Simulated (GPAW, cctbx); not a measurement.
## Cd2P2Pb: deformation density and structure factors from DFT

Question: by how much does bonding change the X-ray structure factors of Cd2P2Pb, how firmly does DFT give the change, and what does a routine refinement make of it?

The start was made by putting kin elements into a known structure type; the compound need not exist, or be stable, in this form. All numbers below are calculated.

### 1. Relax the structure

The density hangs on the geometry, so cell and atoms are relaxed first, with the symmetry held. The cutoff is set higher than for the density because stress converges slowly with plane waves.

Settings: GPAW 26.7.0, PBE, 570 eV, 5×5×3 k-points (along the axes of the calculation cell), Fermi–Dirac width 0.1 eV, BFGS to 0.03 eV/Å.

```text
cell
1.0
     4.244000000    0.000000000    0.000000000
    -2.122000000    3.675411814    0.000000000
     0.000000000    0.000000000    7.180000000
Pb Cd P
1 2 2
Direct
0.000000000 0.000000000 0.000000000
0.666666667 0.333333333 0.366800000
0.333333333 0.666666667 0.633200000
0.333333333 0.666666667 0.256000000
0.666666667 0.333333333 0.744000000
```

```console
$ OMP_NUM_THREADS=1 mpirun -n 4 gpaw python run.py > gpaw.log
```

```text
BFGS:    0      -16.449524        0.829966
BFGS:    1      -16.481163        0.747225
BFGS:    2      -16.599643        0.181694
BFGS:    3      -16.602555        0.114210
...
BFGS:   11      -16.612397        0.040929
BFGS:   12      -16.612953        0.032606
BFGS:   13      -16.613241        0.015291
cell  4.3839 4.3839 7.2009  90.00 90.00 120.00
volume 119.849 A^3, largest force 0.015 eV/A, largest stress 0.09 GPa
```

After 13 steps the volume has changed by +7.0 % and the energy by -0.164 eV; the largest stress left is 0.09 GPa. It took 68 s on 4 cores of AMD EPYC 9R14 (Zen 4) (shared host), peak memory 1.2 GiB.

Relaxed structure: P-3m1 (no. 164), a = 4.3839 Å, b = 4.3839 Å, c = 7.2009 Å, α = 90.00°, β = 90.00°, γ = 120.00°.

```
atom  mult.    x    y       z
 Pb1      1    0    0       0
 Cd1      2  2/3  1/3  0.3610
  P1      2  1/3  2/3  0.2504
```

### 2. Density and charge transfer

X-rays see the whole electron density, so the PAW density is rebuilt with its core regions. Subtracting spherical free atoms from the same code cancels the cores and leaves the deformation density Δρ, the part due to bonding.

Settings: PBE, 450 eV, 6×6×4 k-points (along the axes of the calculation cell), Fermi–Dirac width 0.1 eV; primitive cell of 5 atoms.

```console
$ OMP_NUM_THREADS=1 mpirun -n 4 gpaw python run.py > gpaw.log
```

```text
|iter:   1|       0s |  -17.707265 | -0.27 |       |
|iter:   2|       0s |  -17.429011 | -1.91 | -1.16 |
|iter:   3|       1s |  -16.542556 | -1.33 | -1.21 |
...
|iter:   7|       3s |  -16.530084c| -5.06 | -2.99 |
|iter:   8|       4s |  -16.530097c| -6.46 | -3.57 |
|iter:   9|       4s |  -16.530099c| -7.55c| -4.11c|
```

```text
grid (48, 48, 72)  electrons 208.000  moved by bonding 1.066 e
deformation density beyond 0.5 A of the nuclei: max 0.078, min -0.074 e/A^3
atom        x       y       z   Voronoi charge  moment
Pb1    0.0000  0.0000  0.0000      0.279       0.00
Cd2    0.6667  0.3333  0.3610      0.273       0.00
Cd3    0.3333  0.6667  0.6390      0.273       0.00
P 4    0.3333  0.6667  0.2504     -0.413       0.00
P 5    0.6667  0.3333  0.7496     -0.413       0.00
mean inner potential of superposed free atoms 16.778 V
total magnetic moment 0.000 muB
```

Deformation density in a plane through the shortest contact of the Cd atom at the origin, in 0.01 e/Å³ (clipped at ±99); x from -1.6 to 4.3 Å, y from 2.4 down to -2.4 Å:

```text
  2   .   .  -3   2   2   0  -2  -3  -3  -3  -2  -2  -1  -1   0
  0  -3   0   2   3   2   0  -2  -2  -2  -1  -1  -1  -1  -1  -1
  2   2   5   7   5   2   0  -1  -1   0   1   1   1   0   0  -1
  2   3   5   4   1  -1  -1   0   1   2   3   3   3   2   1  -1
  0   1   0  -6  -7  -6  -3   0   3   3   1   2   3   4   2   0
 -1  -2  -6   0   .   1  -7   1   6   3  -2   .   0   3   3   1
 -1  -2  -5   .   .   .  -7   1   7   4   .   .   .   1   3   1
 -1  -2  -5   0   .  -1  -7   1   5   2  -3   .   0   2   2   1
  0  -1  -2  -6  -5  -5  -3   0   3   2   1   3   6   5   3   0
 -1   0   0  -1  -2  -2  -2   0   1   1   3   5   6   3   0  -1
 -3  -1   0   0  -1  -1  -1  -1   0   0   1   1  -2  -6  -6  -3
 -5  -5  -2  -1  -1  -1  -1  -1  -1  -1  -1  -3  -5   9   1  -6
  7  -4  -3  -2  -1  -1  -1  -1  -1  -1  -2  -5  -2   .   .  -2
```

Atoms in or within 0.15 Å of the plane: Cd (0.0, 0.0), P (2.6, 0.0) Å. Dots mark points within about 0.45 Å of a nucleus; large values next to them are atomic features.

P gains most (-0.41 e) and Pb loses most (+0.28 e), which isn't the order of electronegativity: valence and coordination count too, and Voronoi cells cut space at the midplane whatever the atoms' sizes. Such charges fall far short of formal ones, since overlapping free atoms already put density on their neighbours. Along the shortest contact from the Cd atom at the map's origin, Cd–P at 2.65 Å, Δρ is +0.05 e/Å³ at the midpoint; the highest value on the line, +0.09, lies at the edge of the range, 0.5 Å from Cd, and is an atomic rather than a bond feature: a modest build-up. At the midpoints of other shortest contacts it is +0.02 (Pb–P, 3.11 Å) and 0.00 (Cd–Cd, 3.23 Å) e/Å³. Point values carry grid noise of about 0.01 e/Å³. The run needed 9 iterations, 11 s.

### 3. Structure factors

The Fourier components of Δρ, added to those of the free atoms, give the static X-ray structure factors; the Mott–Bethe relation turns them into the Fourier components V of the potential that fast electrons feel.

```text
static structure factors of the conventional cell: F in electrons, V (Mott-Bethe) in volts
   h  k  l      d  |F| table  |F| free   |F| DFT   change   |V| free  |V| DFT  change %
   0  0  1  7.2009    20.125    20.010    20.070    0.060     0.491    0.371    -24.4
   1  0  0  3.7966    19.958    19.857    19.662   -0.194     0.472    0.365    -22.7
   0  0  2  3.6005    35.778    35.678    35.252   -0.426     0.214    0.003    -98.5
   1  0  1  3.3584   136.275   136.196   135.716   -0.480     6.214    6.421      3.3
   1  0 -1  3.3584    65.198    65.178    65.541    0.363     4.297    4.141     -3.6
   1  0  2  2.6125    20.462    20.511    20.664    0.153     0.815    0.775     -4.9
   1  0 -2  2.6125   154.841   154.760   154.692   -0.068     8.447    8.465      0.2
   0  0  3  2.4003   135.620   135.508   135.446   -0.062     6.588    6.601      0.2
   1  1  0  2.1920   161.267   161.168   160.988   -0.180     8.605    8.638      0.4
   1  1  1  2.0970    19.278    19.335    19.367    0.032     0.155    0.150     -3.5
   1  0  3  2.0288    81.918    81.927    81.791   -0.136     4.065    4.086      0.5
   1  0 -3  2.0288    13.200    13.140    12.945   -0.195     2.206    2.237      1.4
   2  0  0  1.8983    20.117    20.150    20.383    0.233     0.159    0.191     20.2
   1  1  2  1.8723    33.846    33.832    34.056    0.223     0.189    0.160    -15.8
```

The largest X-ray change is -0.48 e on 101, 0.4 % of |F|. For electrons V goes as (Z − F)/g², so a change of F counts against Z − F, which is small at low angle and wherever the atoms' terms cancel: |V| of 002 moves by -98.5 % (0.21 to 0.00 V) against -1.2 % in |F|. These compare absolute values; so weak a component may also change sign. The last three rows still change by up to 0.23 e; the table stops while the angles are still low. The tabulated Hartree–Fock atoms differ from the free DFT atoms by up to 0.11 e, so the choice of reference atom matters too.

### 4. Convergence

Cutoff and k-mesh: one is changed at a time, to find what the result needs.

```csv
run,ΔF 101 (e),ΔF 002 (e),ΔF 1 0 -1 (e),q(P) (e),moved (e),time
450 eV 6×6×4,-0.480,-0.426,+0.363,-0.413,1.066,11 s
250 eV 6×6×4,-0.493,-0.426,+0.358,-0.411,1.145,6.1 s
350 eV 6×6×4,-0.484,-0.426,+0.362,-0.408,1.074,7.8 s
750 eV 6×6×4,-0.479,-0.426,+0.363,-0.407,1.068,18 s
450 eV 2×2×1,-0.560,-0.467,+0.400,-0.472,1.193,6.5 s
450 eV 3×3×2,-0.497,-0.457,+0.368,-0.428,1.098,8 s
```

Within 0.01 e of the base on all three: 350 eV 6×6×4 and 750 eV 6×6×4. The largest error, 0.080 e, comes with 450 eV 2×2×1. The moved charge is off by up to 12 % among these runs. Times are from shared hosts.

### 5. What a spherical-atom refinement makes of it

Routine crystallography fits spherical atoms. To see the bias, intensities are simulated from tabulated atoms plus the DFT change ΔF, so that bonding alone can misfit (4006 reflections of the full sphere, merged to the counts below, to 0.5 Å, 1 % proportional noise plus counting noise, assumed isotropic U as listed, Δρ smeared by the mean U) and refined with cctbx over different ranges.

| range | data | R1 | GooF | U Pb1 (true 0.0028) | U Cd1 (true 0.0035) | U P1 (true 0.0053) | largest shift (Å) | Δρ max, min (e/Å³) |
| --- | --- | --- | --- | --- | --- | --- | --- | --- |
| all data | 426 | 0.0030 | 0.95 | 0.0028 | 0.0035 | 0.0053 | 0.0001 | 0.45, -0.34 |
| low resolution, d > 0.84 | 103 | 0.0027 | 1.08 | 0.0028 | 0.0035 | 0.0052 | 0.0006 | 0.18, -0.14 |
| high order, d < 0.75 | 286 | 0.0032 | 0.91 | 0.0028 | 0.0035 | 0.0053 | 0.0001 | 0.31, -0.27 |
| occupancies free, d > 0.7 | 169 | 0.0028 | 1.01 | 0.0028 | 0.0035 | 0.0053 | 0.0005 | 0.19, -0.19 |

With all data GooF is 0.95, so at this noise the bonding hardly shows; the top residual peak lies 1.36 Å from Cd and 1.44 Å from P, between them. No U is off by more than 3 s.u. at low resolution. With Pb1 held at 1 and the scale free, the other occupancies refine to Cd1 1.000(0.001) and P1 1.000(0.003), within three s.u. of full.

### 6. Answer

Bonding moves 1.07 e in the primitive cell of Cd2P2Pb and changes the structure factors of the conventional cell in the table above by at most 0.48 e (101, 0.4 %), and among reflections above 2 % of the strongest by up to 1.5 % (1 0 -3). The shortest bond, Cd–P, has Δρ = +0.05 e/Å³ at its midpoint. Within 0.01 e of the base on all three: 350 eV 6×6×4 and 750 eV 6×6×4. The largest error, 0.080 e, comes with 450 eV 2×2×1. The moved charge is off by up to 12 % among these runs. With all data GooF is 0.95, so at this noise the bonding hardly shows. Limits: static density, frozen cores, no spin–orbit coupling.

[Outputs are excerpts: Python notices, other lines and further rows are left out; steps that failed or that the build refused (PBEsol, TPSS) are not shown.]

[Logs are printed without paths, hosts, clocks, repeated set-up lines and the standing remarks that a program may print on its own settings, such as how far it seeks lower states.]
